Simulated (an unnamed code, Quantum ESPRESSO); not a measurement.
# STM maps of 1T-GeBr2, 1 layer, part 4 of 4

Wanted: constant-height and constant-current maps of 1T-GeBr2, 1 layer.

Quantum ESPRESSO 7.5; plane-wave DFT, PBEsol, GBRV ultrasoft pseudopotentials; geometry and cross-check by the unnamed code with PAW datasets.

So far. Step 2 (Relaxation with the unnamed code): The relaxation lowers the energy by 1046 meV an atom. Step 4 (Potential by pp.x): The vacuum is flat to 0.1 meV/Å, so its level is well defined. Inside the slab the curve depends on the local part of the pseudopotentials; only the vacuum level has a meaning of its own.

## 10. Cross-check with the unnamed code

As a check, the same structure is run in the unnamed code.

Level of this step: plane-wave DFT, PBE, unnamed-code PAW (unnamed code).

input.yaml reads:

```yaml
crystal:
  lattice:
    - [3.28874, 0.0, 0.0]
    - [-1.64437, 2.8481323864, 0.0]
    - [0.0, 0.0, 18.8030909635]
  atoms:
    - { symbol: Br, position: [0.6666666667, 0.3333333333, 0.3949623235] }
    - { symbol: Ge, position: [0.0, 0.0, 0.5] }
    - { symbol: Br, position: [0.3333333333, 0.6666666667, 0.6050376765] }
kpoints:
  mp_grid: { grid: [24, 24, 1] }
hamiltonian:
  xc: pbe
scf:
  occupations: { method: fermi_dirac, width: 0.05 }
  convergence: { dr2_threshold: 1.0e-08 }
output:
  band_densities:
    - { e_range: [-1.0, 0.0] }
    - { e_range: [0.0, 1.0] }
    - { e_range: [-0.3, 0.0] }
    - { e_range: [0.0, 2.2] }
  write_potential: true
  write_density: true
  volumetric_format: npy
```

On the command line:

```console
> dft run input.yaml --threads 4 --pin off --max-ram 8192MiB --backend cpu --events-out ev --progress --plain --runs-dir out
```

Numbers of over 12 decimals in the logs are rounded to 6 here.

The program printed:

```text
[...]
Crystal: 3 atoms, lattice volume = 176.124 Å³
Basis set: ecut = 420 eV, 3519 PW (Γ)
Bands: 18, of which v1, the nominal top of the filled ones, is band 14 counted from 1 (13 counted from 0)
Symmetry: 12 space group operations
[...]
k-points: 61 of 576
[...]
SCF iter   1: F=—  HF=-9861.555427 eV  |F-HF|=—  |Δ(HF+E_count)|=         —  Δρ=1.43e-3  dr2=4.84e-3  ethr=1.77e-3  ⟨swp⟩=8.7  Hψ=7197  notcnv=0
[...]
SCF iter   8: F=-9861.557513 eV  HF=-9861.557513 eV  |F-HF|=1.24e-10  |Δ(HF+E_count)|=   1.43e-7  Δρ=1.57e-6  dr2=6.45e-9  ethr=3.57e-11  ⟨swp⟩=4.6  Hψ=4366  notcnv=0
SCF 1 converged in 8 iterations: F = -9861.557513 eV  dr2 = 6.45e-9
[...]
NSCF: frozen V_eff on 17 k-points
[...]
SCF converged after 8 iterations
Free energy (F): -9861.557513 eV
[...]
Internal energy: -9861.557513 eV  (E = F + TS)
E sigma→0 (E₀):  -9861.557513 eV
Entropy (-TS):   -0.000000 eV (-0.000 meV/atom)
Fermi energy:    -0.060108 eV
[...]
--- Band table (eV; the first three rows and the last of 61) ---
  k-point 0: bands = [... 10 lower, -0.9338, -0.9338, -0.8531, -0.8531, 3.1512, 4.4317, 4.5495, 4.5495]
  k-point 1: bands = [... 10 lower, -1.0283, -0.9838, -0.8948, -0.8629, 3.2453, 4.2718, 4.5372, 4.5436]
  k-point 2: bands = [... 10 lower, -1.4425, -1.1067, -0.9115, -0.8634, 3.4518, 3.8283, 4.4966, 4.6200]
  k-point 60: bands = [... 10 lower, -5.3551, -3.7466, -3.7466, -2.2973, 1.1461, 1.1461, 3.3765, 8.4354]
--- Band densities, each state counted as filled ---
  window                                       electrons  max residual (eV)  cut levels
  e_range: [-1, 0]                              0.763889             2.2e-5           0
  e_range: [0, 1]                               0.572917             2.8e-4           0
  e_range: [-0.3, 0]                            0.000000                  -           0
  e_range: [0, 2.2]                             2.253472             2.8e-4           0
```

Run time: 3.5 s. Hardware: 4 threads of Arm Neoverse V2, shared host; peak memory 0.56 GiB; 13 s of CPU time.

This step gave:

- free energy: -9861.5575 eV
- Fermi energy: -0.06011 eV
- gap by band count: 1.467 eV
- corrugation, -1 to 0 eV, current set at 2.5 Å: 0.5605 Å
- corrugation, -1 to 0 eV, current set at 3.5 Å: 0.1779 Å
- decay constant κ of the states from -1 to 0 eV (the density falls as exp(−2κz)): 1.239 Å⁻¹
- apparent barrier height (κ/0.512)², -1 to 0 eV: 5.846 eV
- corrugation, 0 to 1 eV, current set at 2.5 Å: 1.035 Å
- corrugation, 0 to 1 eV, current set at 3.5 Å: 0.6470 Å
- decay constant κ of the states from 0 to 1 eV (the density falls as exp(−2κz)): 1.362 Å⁻¹
- apparent barrier height (κ/0.512)², 0 to 1 eV: 7.065 eV
- corrugation, 0 to 2.2 eV, current set at 2.5 Å: 0.4754 Å
- corrugation, 0 to 2.2 eV, current set at 3.5 Å: 0.2223 Å
- decay constant κ of the states from 0 to 2.2 eV (the density falls as exp(−2κz)): 1.135 Å⁻¹

Tip height over the top atom over a1 and a2. Window -1 to 0 eV about the Fermi level; constant current, set by the mean density at 2.5 Å.

Values in Å, 12 rows by 16 columns, each cell a mean:
```
2.21 2.27 2.37 2.44 2.51 2.56 2.59 2.61 2.60 2.59 2.54 2.49 2.42 2.34 2.25 2.20
2.31 2.39 2.48 2.55 2.61 2.64 2.66 2.67 2.65 2.62 2.57 2.51 2.42 2.34 2.26 2.25
2.41 2.49 2.57 2.63 2.67 2.70 2.71 2.70 2.67 2.63 2.57 2.50 2.40 2.33 2.30 2.33
2.49 2.56 2.63 2.68 2.71 2.72 2.72 2.70 2.66 2.61 2.54 2.46 2.37 2.33 2.34 2.40
2.54 2.60 2.66 2.69 2.71 2.72 2.70 2.67 2.62 2.57 2.48 2.41 2.34 2.33 2.38 2.45
2.56 2.61 2.66 2.68 2.69 2.68 2.66 2.62 2.56 2.49 2.40 2.34 2.31 2.33 2.41 2.48
2.55 2.59 2.63 2.64 2.63 2.62 2.58 2.53 2.46 2.40 2.32 2.28 2.29 2.34 2.42 2.49
2.51 2.54 2.56 2.56 2.55 2.52 2.48 2.43 2.36 2.30 2.26 2.25 2.28 2.34 2.41 2.46
2.44 2.46 2.47 2.46 2.44 2.41 2.37 2.34 2.30 2.27 2.26 2.27 2.30 2.33 2.38 2.41
2.35 2.35 2.35 2.35 2.34 2.33 2.33 2.33 2.33 2.33 2.33 2.33 2.32 2.32 2.33 2.34
2.24 2.24 2.25 2.28 2.32 2.35 2.39 2.41 2.43 2.43 2.42 2.40 2.36 2.33 2.28 2.26
2.17 2.20 2.26 2.33 2.40 2.45 2.50 2.52 2.53 2.52 2.49 2.46 2.39 2.33 2.25 2.20
```
Columns: a1 from 0 to 0.958; rows upwards: a2 from 0 to 0.958.

Tip height over the top atom over a1 and a2. Window -1 to 0 eV about the Fermi level; constant current, set by the mean density at 3.5 Å.

Values in Å, 12 rows by 16 columns, each cell a mean:
```
3.43 3.44 3.46 3.48 3.51 3.52 3.54 3.54 3.54 3.53 3.52 3.50 3.47 3.45 3.43 3.43
3.45 3.47 3.50 3.52 3.54 3.56 3.57 3.57 3.56 3.55 3.53 3.50 3.47 3.45 3.44 3.44
3.47 3.50 3.53 3.55 3.57 3.58 3.59 3.59 3.57 3.55 3.53 3.50 3.47 3.45 3.45 3.45
3.50 3.53 3.55 3.57 3.59 3.60 3.60 3.59 3.57 3.55 3.52 3.49 3.47 3.46 3.46 3.47
3.52 3.54 3.57 3.58 3.59 3.59 3.59 3.57 3.55 3.53 3.50 3.48 3.46 3.46 3.47 3.49
3.53 3.55 3.57 3.58 3.58 3.58 3.56 3.55 3.52 3.50 3.47 3.46 3.45 3.46 3.48 3.50
3.52 3.54 3.55 3.56 3.56 3.55 3.53 3.52 3.49 3.47 3.45 3.45 3.45 3.46 3.48 3.50
3.51 3.52 3.52 3.53 3.52 3.51 3.50 3.48 3.46 3.45 3.44 3.44 3.45 3.46 3.48 3.49
3.48 3.49 3.49 3.49 3.48 3.48 3.47 3.46 3.45 3.45 3.44 3.44 3.45 3.46 3.47 3.48
3.46 3.46 3.46 3.46 3.46 3.46 3.46 3.46 3.46 3.46 3.46 3.46 3.46 3.46 3.46 3.46
3.43 3.43 3.44 3.44 3.45 3.46 3.47 3.48 3.48 3.48 3.48 3.47 3.46 3.45 3.44 3.44
3.42 3.43 3.44 3.45 3.47 3.49 3.50 3.51 3.51 3.51 3.50 3.49 3.47 3.45 3.44 3.43
```
Columns: a1 from 0 to 0.958; rows upwards: a2 from 0 to 0.958.

## 11. SCF with pw.x, with smearing = fd, degauss = 0.05 and nosym = True

A sensitivity test on the input.

Level of this step: plane-wave DFT, PBEsol, GBRV ultrasoft pseudopotentials (Quantum ESPRESSO 7.5).

scf.w0.in reads:

```
&control
  prefix = 'scf.w0'
  outdir = './out'
  pseudo_dir = './pseudo'
  calculation = 'scf'
  tprnfor = .true.
/
&system
  ibrav = 0
  nat = 3
  ntyp = 2
  ecutwfc = 40
  ecutrho = 200
  occupations = 'smearing'
  smearing = 'fd'
  degauss = 0.05
  nosym = .true.
/
&electrons
  conv_thr = 1e-07
  mixing_beta = 0.4
  electron_maxstep = 120
  mixing_mode = 'local-TF'
/
ATOMIC_SPECIES
  Br  79.9040  br_pbesol_v1.4.uspp.F.UPF
  Ge  72.6300  ge_pbesol_v1.4.uspp.F.UPF
CELL_PARAMETERS angstrom
  3.28873999997573 0.00000000000000 0.00000000000000
  -1.64436999998787 2.84813238642102 0.00000000000000
  0.00000000000000 0.00000000000000 18.80309096350000
ATOMIC_POSITIONS crystal
  Br  0.666666666667 0.333333333333 0.394962323467
  Ge  0.000000000000 0.000000000000 0.500000000000
  Br  0.333333333333 0.666666666667 0.605037676533
K_POINTS automatic
  12 12 1 0 0 0
```

On the command line:

```console
> OMP_NUM_THREADS=1 mpirun -n 4 pw.x -nk 4 -in scf.w0.in > scf.w0.out
```

The program printed:

```text
[banner, memory and clock lines left out]
Program PWSCF v.7.5 starts
[citation notice left out]

[...]
bravais-lattice index     =            0
     lattice parameter (alat)  =       6.2148  a.u.
     unit-cell volume          =    1188.5448 (a.u.)^3
     number of atoms/cell      =            3
     number of atomic types    =            2
     number of electrons       =        28.00
     number of Kohn-Sham states=           18
     kinetic-energy cutoff     =      40.0000  Ry
     charge density cutoff     =     200.0000  Ry
     scf convergence threshold =      1.0E-07
     mixing beta               =       0.4000
     number of iterations used =            8  local-TF  mixing
     Exchange-correlation= SLA  PW   PSX  PSC
                           (   1   4  10   8   0   0   0)

[...]
PseudoPot. # 1 for Br read from file:
     ./pseudo/br_pbesol_v1.4.uspp.F.UPF
     Pseudo is Ultrasoft + core correction, Zval =  7.0
     Generated by new atomic code, or converted to UPF format
     Using radial grid of  879 points,  6 beta functions with:
                l(1) =   0
                l(2) =   0
                l(3) =   1
                l(4) =   1
                l(5) =   2
                l(6) =   2
     Q(r) pseudized with  8 coefficients,  rinner =    1.200   1.200   1.200
                                                       1.200   1.200

     PseudoPot. # 2 for Ge read from file:
     ./pseudo/ge_pbesol_v1.4.uspp.F.UPF
     Pseudo is Ultrasoft + core correction, Zval = 14.0
     Generated by new atomic code, or converted to UPF format
     Using radial grid of  873 points,  6 beta functions with:
                l(1) =   0
                l(2) =   0
                l(3) =   1
                l(4) =   1
                l(5) =   2
                l(6) =   2
     Q(r) pseudized with  8 coefficients,  rinner =    1.400   1.400   1.400
                                                       1.400   1.400

     atomic species   valence    mass     pseudopotential
     Br                7.00    79.90400     Br( 1.00)
     Ge               14.00    72.63000     Ge( 1.00)

     No symmetry found

[...]
number of k points=    74  Fermi-Dirac smearing, width (Ry)=  0.0500
[...]
Dense  grid:    56547 G-vectors     FFT dimensions: (  27,  27, 160)

     Smooth grid:    40679 G-vectors     FFT dimensions: (  25,  25, 144)

     Initial potential from superposition of free atoms

     starting charge      27.9992, renormalised to      28.0000

     negative rho (up, down):  1.499E-04 0.000E+00
     Starting wfcs are   17 randomized atomic wfcs +    1 random wfcs

     Self-consistent Calculation

     iteration #  1     ecut=    40.00 Ry     beta= 0.40
     Davidson diagonalization with overlap
     ethr =  1.00E-02,  avg # of iterations =  5.7

     Threshold (ethr) on eigenvalues was too large:
     Diagonalizing with lowered threshold

     Davidson diagonalization with overlap
     ethr =  1.26E-04,  avg # of iterations =  9.9

     negative rho (up, down):  1.780E-06 0.000E+00

     total energy              =    -294.29279877 Ry
     estimated scf accuracy    <       0.02726578 Ry

     iteration #  2     ecut=    40.00 Ry     beta= 0.40
[...]
negative rho (up, down):  2.672E-07 0.000E+00

[...]
total energy              =    -294.28870534 Ry
     estimated scf accuracy    <       0.01189923 Ry

     iteration #  3     ecut=    40.00 Ry     beta= 0.40
[...]
total energy              =    -294.29003039 Ry
     estimated scf accuracy    <       0.00073398 Ry

     iteration #  4     ecut=    40.00 Ry     beta= 0.40
[...]
c_bands:  1 eigenvalues not converged
     c_bands:  1 eigenvalues not converged
     c_bands:  1 eigenvalues not converged
     c_bands:  1 eigenvalues not converged
     c_bands:  1 eigenvalues not converged
     c_bands:  1 eigenvalues not converged
[...]
total energy              =    -294.29055935 Ry
     estimated scf accuracy    <       0.00019417 Ry

     iteration #  5     ecut=    40.00 Ry     beta= 0.40
[...]
c_bands:  1 eigenvalues not converged
[...]
total energy              =    -294.29057027 Ry
     estimated scf accuracy    <       0.00004767 Ry

     iteration #  6     ecut=    40.00 Ry     beta= 0.40
[...]
total energy              =    -294.29058729 Ry
     estimated scf accuracy    <       0.00001510 Ry

[...]
iteration # 10     ecut=    40.00 Ry     beta= 0.40
[...]
negative rho (up, down):  8.100E-06 0.000E+00

[...]
total energy              =    -294.29059775 Ry
     estimated scf accuracy    <       0.00000154 Ry

     iteration # 11     ecut=    40.00 Ry     beta= 0.40
[...]
negative rho (up, down):  8.060E-06 0.000E+00

[...]
total energy              =    -294.29059787 Ry
     estimated scf accuracy    <       0.00000022 Ry

     iteration # 12     ecut=    40.00 Ry     beta= 0.40
[...]
negative rho (up, down):  7.112E-06 0.000E+00

[...]
total energy              =    -294.29059787 Ry
     estimated scf accuracy    <       0.00000011 Ry

     iteration # 13     ecut=    40.00 Ry     beta= 0.40
[...]
negative rho (up, down):  8.091E-06 0.000E+00

[...]
End of self-consistent calculation

          k = 0.0000 0.0000 0.0000 (  5123 PWs)   bands (ev):

   -25.2116 -25.2012 -25.2012 -25.1864 -25.1864 -17.0209 -16.5756 -10.0120
    -5.2438  -1.5378  -1.1688  -1.1688  -1.0967  -1.0967   2.9922   4.3405
     4.5716   4.5716

          k = 0.0000 0.0962 0.0000 (  5105 PWs)   bands (ev):

   -25.2102 -25.2017 -25.1988 -25.1880 -25.1866 -16.9425 -16.5066  -9.9293
    -5.1671  -2.0864  -1.6860  -1.3370  -1.1575  -1.0548   3.3145   3.8215
     4.5179   4.5229

[...]
the Fermi energy is    -0.0649 ev

!    total energy              =    -294.29059789 Ry
     estimated scf accuracy    <          6.0E-09 Ry
     smearing contrib. (-TS)   =      -0.11985496 Ry
     internal energy E=F+TS    =    -294.17074293 Ry

     The total energy is F=E-TS. E is the sum of the following terms:
     one-electron contribution =   -1050.95854097 Ry
     hartree contribution      =     537.81494202 Ry
     xc contribution           =     -97.00998143 Ry
     ewald contribution        =     315.98283745 Ry

     convergence has been achieved in  13 iterations

     negative rho (up, down):  8.091E-06 0.000E+00

     Forces acting on atoms (cartesian axes, Ry/au):

     atom    1 type  1   force =    -0.00000127    0.00000043   -0.01731132
     atom    2 type  2   force =     0.00000166   -0.00000002    0.00000798
     atom    3 type  1   force =    -0.00000039   -0.00000040    0.01730335

     Total force =     0.024476     Total SCF correction =     0.000264

[...]
```

The changed values were drawn from a wide range, not chosen for quality; the comparison shows what they did here together.

Beside the run it was changed from:

| quantity | this run | unchanged run | difference |
| --- | --- | --- | --- |
| free energy (eV) | -4004.028 | -4003.443 | -0.58 |
| SCF iterations | 13 | 12 |  |

The free energy moves by -1.9e+02 meV an atom.

The free energy holds the smearing's entropy term, so it moves with degauss by construction.

## 12. Self-consistent run, with ecutrho = 40

One more run, with a changed input.

scf.bad.in reads:

```
&control
  prefix = 'scf.bad'
  outdir = './out'
  pseudo_dir = './pseudo'
  calculation = 'scf'
  tprnfor = .true.
/
&system
  ibrav = 0
  nat = 3
  ntyp = 2
  ecutwfc = 40
  ecutrho = 40
  occupations = 'smearing'
  smearing = 'gaussian'
  degauss = 0.01
/
&electrons
  conv_thr = 1e-07
  mixing_beta = 0.4
  electron_maxstep = 60
  mixing_mode = 'local-TF'
/
ATOMIC_SPECIES
  Br  79.9040  br_pbesol_v1.4.uspp.F.UPF
  Ge  72.6300  ge_pbesol_v1.4.uspp.F.UPF
CELL_PARAMETERS angstrom
  3.28873999997573 0.00000000000000 0.00000000000000
  -1.64436999998787 2.84813238642102 0.00000000000000
  0.00000000000000 0.00000000000000 18.80309096350000
ATOMIC_POSITIONS crystal
  Br  0.666666666667 0.333333333333 0.394962323467
  Ge  0.000000000000 0.000000000000 0.500000000000
  Br  0.333333333333 0.666666666667 0.605037676533
K_POINTS automatic
  12 12 1 0 0 0
```

On the command line:

```console
> OMP_NUM_THREADS=1 mpirun -n 4 pw.x -nk 4 -in scf.bad.in > scf.bad.out
```

The program printed:

```text
[banner, memory and clock lines left out]
Program PWSCF v.7.5 starts

          URL

 %%%%%%%%%%%%%%%%%%%%%%%%%%%%%%%%%%%%%%%%%%%%%%%%%%%%%%%%%%%%%%%%%%%%%%%%%%%%%%
     Error in routine set_cutoff (1):
     ecutrho <= ecutwfc?!?
 %%%%%%%%%%%%%%%%%%%%%%%%%%%%%%%%%%%%%%%%%%%%%%%%%%%%%%%%%%%%%%%%%%%%%%%%%%%%%%

     stopping ...
[the rest left out]
```

The program refused the input before any cycle.

The program's message: “Error in routine set_cutoff (1): ecutrho <= ecutwfc?!?”

The change that led to it: system.ecutrho = 40.

The message: “set_cutoff (1): ecutrho <= ecutwfc?!?”. ecutrho can't lie under ecutwfc; four times for norm-conserving files and more for ultrasoft ones is the rule.

## 13. What came out

```yaml
corrugation_minus_1_to_0_ev_current_set_at_2p5_a: 0.54 Å
corrugation_minus_1_to_0_ev_current_set_at_3p5_a: 0.17 Å
corrugation_0_to_1_ev_current_set_at_2p5_a: 0.91 Å
corrugation_0_to_1_ev_current_set_at_3p5_a: 0.61 Å
corrugation_0_to_2p2_ev_current_set_at_2p5_a: 0.45 Å
corrugation_0_to_2p2_ev_current_set_at_3p5_a: 0.22 Å
```

The largest range of heights, 0.91 Å, belongs to the window 0 to 1 eV. For filled states (-1 to 0 eV) the brightest point lies 0.0 Å, in the plane, from a top Br atom, and the map's contrast (largest over least) is 3.2. For empty states (0 to 1 eV) the brightest point lies 0.0 Å, in the plane, from a top Br atom, and the map's contrast (largest over least) is 9.0. A free electron at the Fermi level would decay with κ = 0.512 √5.07 = 1.15 1/Å; the first window decays with 1.21 1/Å, as deeper states and momentum along the surface both add to κ. Corrugations from the two codes differ by at most 0.12 Å; the cause was not traced. The unnamed code ran under PBE. The images are Tersoff-Hamann maps for an s-wave tip at heights below those of a real microscope, with no tip-induced band bending. The Fermi level lies inside the gap, where the smearing puts it; windows count from there.

[Logs are printed without paths, hosts, clocks, repeated set-up lines and the standing remarks that a program may print on its own settings, such as how far it seeks lower states.]

[Hosts, paths, dates, database ids (printed as entryN), source tags and the programs' standing remarks are cut or masked in the printed files.]

[Maps of the electrostatic potential energy from the unnamed code leave out the sawtooth potential of an applied field or a dipole correction, so their vacuum need not be flat; planar profiles and work functions include it.]
